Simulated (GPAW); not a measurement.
**Core-hole calculation of the Be K edge in BeNi (Pm-3m)**

What does one-electron theory with a core hole give for the Be K edge of BeNi (Pm-3m)?

Method: X-ray absorption from dipole matrix elements to empty bands, plane-wave PAW LDA, in GPAW 26.7.0.

### 1. Set-up

The structure is cubic, space group Pm-3m (No. 221). Conventional cell: a = 2.587 Å, b = 2.587 Å, c = 2.587 Å, α = 90.00°, β = 90.00°, γ = 90.00°. Nearest to Ni lie 8 Be at 2.24 Å. Nearest to Be lie 8 Ni at 2.24 Å. Farther neighbours are not listed.

Structure file:

```cif
data_structure
_symmetry_space_group_name_H-M 'Pm-3m'
_symmetry_Int_Tables_number 221
_cell_length_a 2.5870
_cell_length_b 2.5870
_cell_length_c 2.5870
_cell_angle_alpha 90.000
_cell_angle_beta 90.000
_cell_angle_gamma 90.000
_cell_volume 17.31
loop_
_atom_site_label
_atom_site_type_symbol
_atom_site_symmetry_multiplicity
_atom_site_Wyckoff_symbol
_atom_site_fract_x
_atom_site_fract_y
_atom_site_fract_z
_atom_site_occupancy
Ni1 Ni 1 b 0.50000 0.50000 0.50000 1
Be1 Be 1 a 0.00000 0.00000 0.00000 1
```

### 2. The field without a hole

The ground state comes first: it tells whether the system has a gap, which decides how the excited electron is treated.

File scf.py:

```python
import numpy as np
from ase import Atoms
from ase.parallel import parprint, paropen
from gpaw import GPAW, PW, FermiDirac, Mixer, MixerDif, setup_paths
from gpaw.test import gen
setup_paths.insert(0, '.')
gen('Be', name='nch1s', xcname='LDA', corehole=(1, 0, 0), write_xml=True)
from gpaw.mpi import world
world.barrier()

atoms = Atoms('NiBe',
    cell=[[2.58699959, 0, 0],
     [0, 2.58699959, 0],
     [0, 0, 2.58699959]],
    scaled_positions=[[0.5, 0.5, 0.5],
     [0, 0, 0]],
    magmoms=[2.0, 0.0],
    pbc=True)
atoms.calc = calc = GPAW(legacy_gpaw=True, mode=PW(430), xc='LDA', setups={1: 'nch1s'},
    kpts={'size': (9, 9, 9), 'gamma': True}, occupations=FermiDirac(0.05),
    charge=0, mixer=MixerDif(0.05, 8, 50), maxiter=150,
    convergence={'density': 0.0001}, txt='scf.txt')
energy = atoms.get_potential_energy() + calc.get_reference_energy()
ef = calc.get_fermi_level()
out = dict(energy=energy, fermi=ef, forces=atoms.get_forces().tolist(), magmoms=atoms.get_magnetic_moments().tolist())
parprint(f'all-electron energy {energy:.4f} eV, Fermi level {ef:.4f} eV')
ev = np.array([[calc.get_eigenvalues(k, s) for k in range(len(calc.get_ibz_k_points()))] for s in range(calc.get_number_of_spins())])
out['homo'], out['lumo'], out['counts'] = ev[ev < ef].max(), ev[ev > ef].min(), sorted(set((ev < ef).sum((0, 2)).tolist()))
out['filled'] = (ev[:, 0] < ef).sum(1).tolist()
import json
with paropen('out.json', 'w') as f:
    json.dump(out, f)
```

Started as:

```sh
$ OMP_NUM_THREADS=1 mpirun -n 4 gpaw python scf.py
```

Numbers of over 12 decimals in the logs are rounded to 6 here.

Output:

```text
Input parameters:
  convergence: {density: 0.0001}
  kpts: {gamma: True,
         size: (9, 9, 9)}
  maxiter: 150
  mixer: {backend: pulay,
          beta: 0.05,
          method: difference,
          nmaxold: 8,
          weight: 50}
  mode: {ecut: 430.0,
         name: pw}
  occupations: {fixmagmom: False,
                name: fermi-dirac,
                width: 0.05}
  setups: {1: nch1s}

Initialize ...

[... PAW data sets ...]

Reference energy: -41693.784318  # eV

Spin-polarized calculation.
Initial magnetic moment: 2.000000

[... convergence settings ...]
Symmetries present (total): 48
  [... symmetry matrices ...]

729 k-points: 9 x 9 x 9 Monkhorst-Pack grid
35 k-points in the irreducible part of the Brillouin zone
       k-points in crystal coordinates                weights
   0:     0.00000000    0.00000000    0.00000000          1/729
   1:     0.11111111    0.00000000    0.00000000          6/729
   2:     0.11111111    0.11111111    0.00000000         12/729
   3:     0.11111111    0.11111111    0.11111111          8/729
   4:     0.22222222    0.00000000    0.00000000          6/729
   5:     0.22222222    0.11111111    0.00000000         24/729
   6:     0.22222222    0.11111111    0.11111111         24/729
   7:     0.22222222    0.22222222    0.00000000         12/729
   8:     0.22222222    0.22222222    0.11111111         24/729
   9:     0.22222222    0.22222222    0.22222222          8/729
          ...
  34:     0.44444444    0.44444444    0.44444444          8/729

Wave functions: Plane wave expansion
  Cutoff energy: 430.000 eV
  Number of coefficients (min, max): 337, 365
  Pulay-stress correction: 0.000000 eV/Ang^3 (de/decut=0.000000)
  Using FFTW library
  Wavefunction extrapolation:
    Improved wavefunction reuse through dual PAW basis

Occupation numbers: Fermi-Dirac:
  width: 0.0500  # eV

Eigensolver
   Davidson(niter=2)

Densities:
  Coarse grid: 14*14*14 grid
  Fine grid: 28*28*28 grid
  Total Charge: 0.000000

Density mixing:
  Method: difference
  Backend: pulay
  Linear mixing parameter: 0.05
  old densities: 8
  Width of damping distribution: 1.1
  Damping of long wavelength oscillations: 50

[... Hamiltonian set-up ...]
Number of atoms: 2
Number of atomic orbitals: 16
Number of bands in calculation: 16
Number of valence electrons: 18
Bands to converge: occupied

... initialized

Initializing position-dependent things.

Density initialized from atomic densities
Creating initial wave functions:
  16 bands from LCAO basis set

Positions:
   0 Ni     1.293500    1.293500    1.293500    ( 0.0000,  0.0000,  2.0000)
   1 Be     0.000000    0.000000    0.000000    ( 0.0000,  0.0000,  0.0000)

Unit cell:
           periodic     x           y           z      points  spacing
  1. axis:    yes    2.587000    0.000000    0.000000    14     0.1848
  2. axis:    yes    0.000000    2.587000    0.000000    14     0.1848
  3. axis:    yes    0.000000    0.000000    2.587000    14     0.1848

  Lengths:   2.587000   2.587000   2.587000
  Angles:   90.000000  90.000000  90.000000

Effective grid spacing dv^(1/3) = 0.1848

iter:   1   -12.950653                   +2.0030
iter:   2   -13.391092   -0.85  -1.87    +0.9762
iter:   3   -13.513951   -1.80  -1.89    +0.2253
iter:   4   -13.657026   -2.38  -1.83    +0.2241
iter:   5   -13.656748   -3.39  -2.21    +0.1412
iter:   6   -13.659098c  -4.16  -2.78    +0.0786
iter:   7   -13.659285c  -4.54  -3.09    +0.0362
iter:   8   -13.659105c  -5.34  -3.09    +0.0209
iter:   9   -13.659162c  -5.84  -3.89    -0.0017
iter:  10   -13.659150c  -6.76  -3.74    -0.0022
iter:  11   -13.659149c  -8.11c -4.90c   -0.0017

Converged after 11 iterations.

Dipole moment: (0.000000, -0.000000, -0.000000) |e|*Ang

Total magnetic moment: (0.000000, 0.000000, -0.001685)
Local magnetic moments:
   0 Ni ( 0.000000,  0.000000, -0.001813)
   1 Be ( 0.000000,  0.000000,  0.000004)

Energy contributions relative to reference atoms: (reference = -41693.784318)

Kinetic:         +8.254530
Potential:       -4.654665
External:        +0.000000
XC:             -17.334426
Entropy (-ST):   -0.009396
Local:           +0.080111
SIC:             +0.000000
--------------------------
Free energy:    -13.663847
Extrapolated:   -13.659149

Spin contamination: 0.000135 electrons
Showing only first 2 kpts
                      Up                     Down
 Kpt  Band  Eigenvalues  Occupancy  Eigenvalues  Occupancy
  0     7      7.28774    1.00000      7.28626    1.00000
  0     8      7.28774    1.00000      7.28626    1.00000
  0     9     15.45878    0.00000     15.45879    0.00000
  0    10     15.45878    0.00000     15.45879    0.00000

  1     7      7.13675    1.00000      7.13531    1.00000
  1     8      7.29894    1.00000      7.29745    1.00000
  1     9     14.13866    0.00000     14.13844    0.00000
  1    10     15.86127    0.00000     15.86124    0.00000

Fermi level: 8.69811

No gap
No difference between direct/indirect transitions

Forces in eV/Ang:
  0 Ni    0.00000    0.00000   -0.00000
  1 Be   -0.00000   -0.00000   -0.00000
Scalar-relativistic atomic LDA calculation for Be (Beryllium, Z=4)
Core hole in 1s state (1s occupation: 2.0)
300 radial gridpoints.
|------------------------------------------------|
|------------------------------------------------|
[... the atom generator's iteration count ...]

Energy contributions:
-------------------------
Kinetic:      +14.316614
XC:            -2.514724
Potential:    -26.251299
-------------------------
Total:        -14.449409

state      eigenvalue         ekin         rmax
-----------------------------------------------
1s^2.0 :    -3.856640     6.590816        0.269
2s^2.0 :    -0.205785     0.567491        2.042
2p^0.0 :    -0.077135     0.368156        2.282
-----------------------------------------------
(units: Bohr and Hartree)

Generating PAW setup
Kinetic energy of the core from tauc = 13.184401
Cutoffs:
rc(s)=1.500
rc(p)=1.500
rc(d)=1.500
rc(vbar)=1.350
rc(comp)=1.500
rc(nct)=1.500

Kinetic energy of the core states: 13.181632
Charge: 0.0
Core electrons: 2.0
Valence electrons: 2.0
Pseudo-core charge: 0.147398
Shape function alpha=4.444
Pseudo-electron charge 2.143853
state    eigenvalue         norm
--------------------------------
2s(2) :    -0.205785     0.998227
*s    :     0.794215
2p(0) :    -0.077135     0.989984
*p    :     0.922865
*d    :     0.000000
--------------------------------

Diagonalizing with gridspacing h=0.050

state   all-electron     PAW
-------------------------------
2s:      -0.205785    -0.205855
2p:      -0.077135    -0.077225
*d:                    0.040062
*f:                    0.071942
-------------------------------
all-electron energy -41707.4435 eV, Fermi level 8.6981 eV
```

Run time: 6.8 s. Hardware: 4 MPI ranks of Arm Neoverse V2, shared host; peak memory 0.17 GiB.

The mesh shows no gap, so the system is treated as a metal and the core electron is put at the Fermi level (neutral cell).

### 3. Spectrum without a core hole, Be atom 2

This cheap baseline ignores the attraction of the hole: it shows the absorber's empty states as they are in the ground state. The data set with a hole of occupation 0 only carries the core orbital.

The absorber has 8 Ni at 2.24 Å and 6 Be at 2.59 Å (cube and octahedron, as in bcc, site symmetry m-3m).

File xas.py:

```python
import numpy as np
from ase import Atoms
from ase.parallel import parprint, paropen
from gpaw import GPAW, PW, FermiDirac, Mixer, MixerDif, setup_paths
from gpaw.test import gen
setup_paths.insert(0, '.')
gen('Be', name='nch1s', xcname='LDA', corehole=(1, 0, 0), write_xml=True)
from gpaw.mpi import world
world.barrier()

atoms = Atoms('NiBe',
    cell=[[2.58699959, 0, 0],
     [0, 2.58699959, 0],
     [0, 0, 2.58699959]],
    scaled_positions=[[0.5, 0.5, 0.5],
     [0, 0, 0]],
    magmoms=[2.0, 0.0],
    pbc=True)
atoms.calc = calc = GPAW(legacy_gpaw=True, mode=PW(430), xc='LDA', setups={1: 'nch1s'},
    kpts={'size': (13, 13, 13), 'gamma': True}, occupations=FermiDirac(0.1),
    charge=0, mixer=MixerDif(0.05, 8, 50), maxiter=150,
    convergence={'density': 0.0001}, txt='scf.txt')
energy = atoms.get_potential_energy() + calc.get_reference_energy()
ef = calc.get_fermi_level()
out = dict(energy=energy, fermi=ef, forces=atoms.get_forces().tolist(), magmoms=atoms.get_magnetic_moments().tolist())
parprint(f'all-electron energy {energy:.4f} eV, Fermi level {ef:.4f} eV')
ev = np.array([[calc.get_eigenvalues(k, s) for k in range(len(calc.get_ibz_k_points()))] for s in range(calc.get_number_of_spins())])
out['homo'], out['lumo'], out['counts'] = ev[ev < ef].max(), ev[ev > ef].min(), sorted(set((ev < ef).sum((0, 2)).tolist()))
out['filled'] = (ev[:, 0] < ef).sum(1).tolist()

from ase.units import Ha
from gpaw.xas import dipole_matrix_elements
nb = int(calc.get_number_of_electrons() / 2) + 19
top = nb
nscf = calc.fixed_density(kpts={'size': (8, 8, 8), 'gamma': True},
    convergence={'eigenstates': 1.0}, txt='nscf.txt')
nscf.diagonalize_full_hamiltonian(nbands=nb)
cell = atoms.cell.array
ops = [cell.T @ U.T @ np.linalg.inv(cell.T) for U in nscf.wfs.kd.symmetry.op_scc]
E = np.arange(-25, 34, 0.1)
fwhm = np.interp(E, [4, 25], [0.9, 3.5])
Y, X, zero, highest = 0, 0, 1e9, 1e9
for spin in range(nscf.get_number_of_spins()):
    wfs = nscf.wfs
    A = dipole_matrix_elements(wfs.setups[1])
    eps = np.zeros((wfs.kd.nibzkpts, nb))
    d = np.zeros((3, A.shape[1], wfs.kd.nibzkpts, nb), complex)
    for kpt in wfs.kpt_u:
        if kpt.s == spin and 1 in kpt.P_ani:
            eps[kpt.k] = kpt.eps_n * Ha
            d[:, :, kpt.k] = (kpt.weight * wfs.nspins / 2) ** 0.5 * np.inner(A, kpt.P_ani[1])
    world.sum(eps)
    world.sum(d)
    T = np.einsum('amkn,bmkn->abkn', d, d.conj()).real
    T = sum(np.einsum('ai,ijkn,bj->abkn', R, T, R) for R in ops) / len(ops)
    empty = eps > ef
    zero, highest = min(zero, eps[empty].min()), min(highest, eps[:, top - 1].min())
    lines = [(eps, T, empty)] if spin == 0 else lines + [(eps, T, empty)]
for eps, T, empty in lines:
    f = np.einsum('aakn->akn', T).reshape(3, -1)
    x = eps.ravel() - zero
    w = np.interp(x, E, fwhm) / 2.35482
    g = np.exp(-0.5 * ((E[:, None] - x) / w) ** 2) / (w * (2 * np.pi) ** 0.5)
    Y = Y + (f * empty.ravel()) @ g.T
    X = X + (f * ~empty.ravel()) @ g.T
out.update(E=E.round(2).tolist(), xas=Y.tolist(), xes=X.tolist(), zero=zero, valid=highest - zero, nk=len(eps), nb=nb)
for i in range(0, len(E), 10):
    parprint(f'{E[i]:7.2f}', *(f'{v:10.3e}' for v in Y[:, i]))
import json
with paropen('out.json', 'w') as f:
    json.dump(out, f)
```

Started as:

```sh
$ OMP_NUM_THREADS=1 mpirun -n 4 gpaw python xas.py
```

Output:

```text
Input parameters:
  convergence: {density: 0.0001}
  kpts: {gamma: True,
         size: (13, 13, 13)}
  maxiter: 150
  mixer: {backend: pulay,
          beta: 0.05,
          method: difference,
          nmaxold: 8,
          weight: 50}
  mode: {ecut: 430.0,
         name: pw}
  occupations: {fixmagmom: False,
                name: fermi-dirac,
                width: 0.1}
  setups: {1: nch1s}

Initialize ...

[...]
2s:      -0.205785    -0.205855
2p:      -0.077135    -0.077225
*d:                    0.040062
*f:                    0.071942
-------------------------------
all-electron energy -41707.4493 eV, Fermi level 8.6039 eV
 -25.00 2.175e-250 2.175e-250 2.175e-250
 -24.00 1.211e-240 1.211e-240 1.211e-240
 -23.00 4.295e-231 4.295e-231 4.295e-231
 -22.00 9.697e-222 9.697e-222 9.697e-222
[...]
32.00  2.046e-03  2.046e-03  2.046e-03
  33.00  2.094e-03  2.094e-03  2.094e-03
[key lines of the parts left out:]
Converged after 11 iterations.
Dipole moment: (-0.000000, 0.000000, 0.000000) |e|*Ang
Free energy:    -13.679589
Fermi level: 8.60389
```

The job ended after 10 s (4 MPI ranks; peak memory 0.21 GiB; 41 s of CPU time).

The Be K spectrum, Be atom 2, no core hole (energy from the lowest empty level; intensity scaled to a mean of 1 over the first 20 eV):

```tsv
E (eV)	intensity
-2.0	0.00
-1.4	0.00
-0.8	0.01
-0.2	0.12
0.4	0.47
1.0	0.71
1.6	0.33
2.2	0.51
2.8	0.67
3.4	0.33
4.0	0.20
4.6	0.28
5.2	0.55
5.8	0.92
6.4	1.27
7.0	1.30
7.6	1.18
8.2	1.41
8.8	1.72
9.4	1.88
10.0	2.07
10.6	2.31
11.2	2.27
11.8	1.76
12.4	1.10
13.0	0.69
13.6	0.56
14.2	0.59
14.8	0.66
15.4	0.72
16.0	0.78
16.6	0.83
17.2	0.90
17.8	0.97
18.4	1.02
19.0	1.06
19.6	1.06
20.2	1.03
20.8	0.99
21.4	0.94
22.0	0.90
22.6	0.87
23.2	0.85
23.8	0.83
24.4	0.79
25.0	0.74
25.6	0.69
26.2	0.65
26.8	0.62
27.4	0.61
28.0	0.61
28.6	0.62
29.2	0.64
29.8	0.68
30.4	0.74
31.0	0.80
31.6	0.85
```

Main maxima below 24 eV (height): 0.9 eV (0.73), 2.7 eV (0.67), 6.7 eV (1.35), 10.9 eV (2.35) and 19.3 eV (1.06). A K edge sees empty p states on the absorber.

The same matrix elements for filled bands give the Be K emission of Be atom 2 (ground-state approximation; energy from the lowest empty level, largest value 1):

```tsv
E (eV)	emission
-24.00	0.00
-23.25	0.00
-22.50	0.00
-21.75	0.00
-21.00	0.00
-20.25	0.00
-19.50	0.00
-18.75	0.00
-18.00	0.00
-17.25	0.00
-16.50	0.00
-15.75	0.00
-15.00	0.00
-14.25	0.00
-13.50	0.00
-12.75	0.00
-12.00	0.00
-11.25	0.00
-10.50	0.00
-9.75	0.01
-9.00	0.05
-8.25	0.08
-7.50	0.16
-6.75	0.26
-6.00	0.25
-5.25	0.40
-4.50	0.71
-3.75	0.94
-3.00	0.66
-2.25	0.62
-1.50	0.31
-0.75	0.22
0.00	0.12
0.75	0.01
1.50	0.00
2.25	0.00
3.00	0.00
```

Emission maxima: -4.0 eV (1.00).

### 4. Supercell without a hole, the energy reference

The photon energy needs a difference of total energies, so the cell and mesh of the coming hole run are first run without a hole.

scf.py, as its differences from that of step 2:

```diff
@@ -10,12 +10,42 @@
 
-atoms = Atoms('NiBe',
-    cell=[[2.58699959, 0, 0],
-     [0, 2.58699959, 0],
-     [0, 0, 2.58699959]],
-    scaled_positions=[[0.5, 0.5, 0.5],
-     [0, 0, 0]],
-    magmoms=[2.0, 0.0],
+atoms = Atoms('Ni16Be16',
+    cell=[[5.17399918, 0, 5.17399918],
+     [0, 5.17399918, 5.17399918],
+     [-5.17399918, 0, 5.17399918]],
+    scaled_positions=[[0.125, 0.25, 0.875],
+     [0.375, 0.25, 0.125],
+     [0.125, 0.25, 0.375],
+     [0.625, 0.25, 0.375],
+     [0.125, 0.75, 0.875],
+     [0.625, 0.25, 0.875],
+     [0.375, 0.25, 0.625],
+     [0.875, 0.25, 0.625],
+     [0.375, 0.75, 0.125],
+     [0.875, 0.25, 0.125],
+     [0.125, 0.75, 0.375],
+     [0.625, 0.75, 0.375],
+     [0.625, 0.75, 0.875],
+     [0.375, 0.75, 0.625],
+     [0.875, 0.75, 0.625],
+     [0.875, 0.75, 0.125],
+     [0, 0, 0],
+     [0.25, 0, 0.25],
+     [0, 0, 0.5],
+     [0.5, 0, 0.5],
+     [0, 0.5, 0],
+     [0.5, 0, 0],
+     [0.25, 0, 0.75],
+     [0.75, 0, 0.75],
+     [0.25, 0.5, 0.25],
+     [0.75, 0, 0.25],
+     [0, 0.5, 0.5],
+     [0.5, 0.5, 0.5],
+     [0.5, 0.5, 0],
+     [0.25, 0.5, 0.75],
+     [0.75, 0.5, 0.75],
+     [0.75, 0.5, 0.25]],
+    magmoms=[2.0, 2.0, 2.0, 2.0, 2.0, 2.0, 2.0, 2.0, 2.0, 2.0, 2.0, 2.0, 2.0, 2.0, 2.0, 2.0, 0.0, 0.0, 0.0, 0.0, 0.0, 0.0, 0.0, 0.0, 0.0, 0.0, 0.0, 0.0, 0.0, 0.0, 0.0, 0.0],
     pbc=True)
-atoms.calc = calc = GPAW(legacy_gpaw=True, mode=PW(430), xc='LDA', setups={1: 'nch1s'},
-    kpts={'size': (9, 9, 9), 'gamma': True}, occupations=FermiDirac(0.05),
+atoms.calc = calc = GPAW(legacy_gpaw=True, mode=PW(430), xc='LDA', setups={16: 'nch1s'},
+    kpts={'size': (3, 3, 3), 'gamma': True}, occupations=FermiDirac(0.1),
     charge=0, mixer=MixerDif(0.05, 8, 50), maxiter=150,
```

Started as:

```sh
$ OMP_NUM_THREADS=1 mpirun -n 4 gpaw python scf.py
```

Output:

```text
Input parameters:
  convergence: {density: 0.0001}
  kpts: {gamma: True,
         size: (3, 3, 3)}
  maxiter: 150
  mixer: {backend: pulay,
          beta: 0.05,
          method: difference,
          nmaxold: 8,
          weight: 50}
  mode: {ecut: 430.0,
         name: pw}
  occupations: {fixmagmom: False,
                name: fermi-dirac,
                width: 0.1}
  setups: {16: nch1s}

Initialize ...

[...]
2s(2) :    -0.205785     0.998227
*s    :     0.794215
2p(0) :    -0.077135     0.989984
*p    :     0.922865
*d    :     0.000000
--------------------------------

Diagonalizing with gridspacing h=0.050

state   all-electron     PAW
-------------------------------
2s:      -0.205785    -0.205855
2p:      -0.077135    -0.077225
*d:                    0.040062
*f:                    0.071942
-------------------------------
all-electron energy -667318.2164 eV, Fermi level 8.5765 eV
[key lines of the parts left out:]
Converged after 13 iterations.
Dipole moment: (0.000000, -0.000000, 0.000000) |e|*Ang
Free energy:   -217.961576
Fermi level: 8.57654
```

The job ended after 2.1 min (4 MPI ranks; peak memory 0.72 GiB).

Reference energy: -667318.216 eV with the cores included.

(Continued in part 2 of 2.)

[Banner, clock and machine lines of the logs are left out without a mark of their own.]

[Logs are printed without paths, hosts, clocks, repeated set-up lines and the standing remarks that a program may print on its own settings, such as how far it seeks lower states.]

[Hosts, paths, dates, database ids (printed as entryN), source tags and the programs' standing remarks are cut or masked in the printed files.]

[Lists of maxima count a maximum above −3 eV only where it reaches 4 % of the highest in the window and stands out from its surroundings by 2 % of it (1.5 % where it reaches 55 %); shoulders and weaker maxima are passed over, and of the rest the first, up to two pre-edge ones and the few strongest are named.]
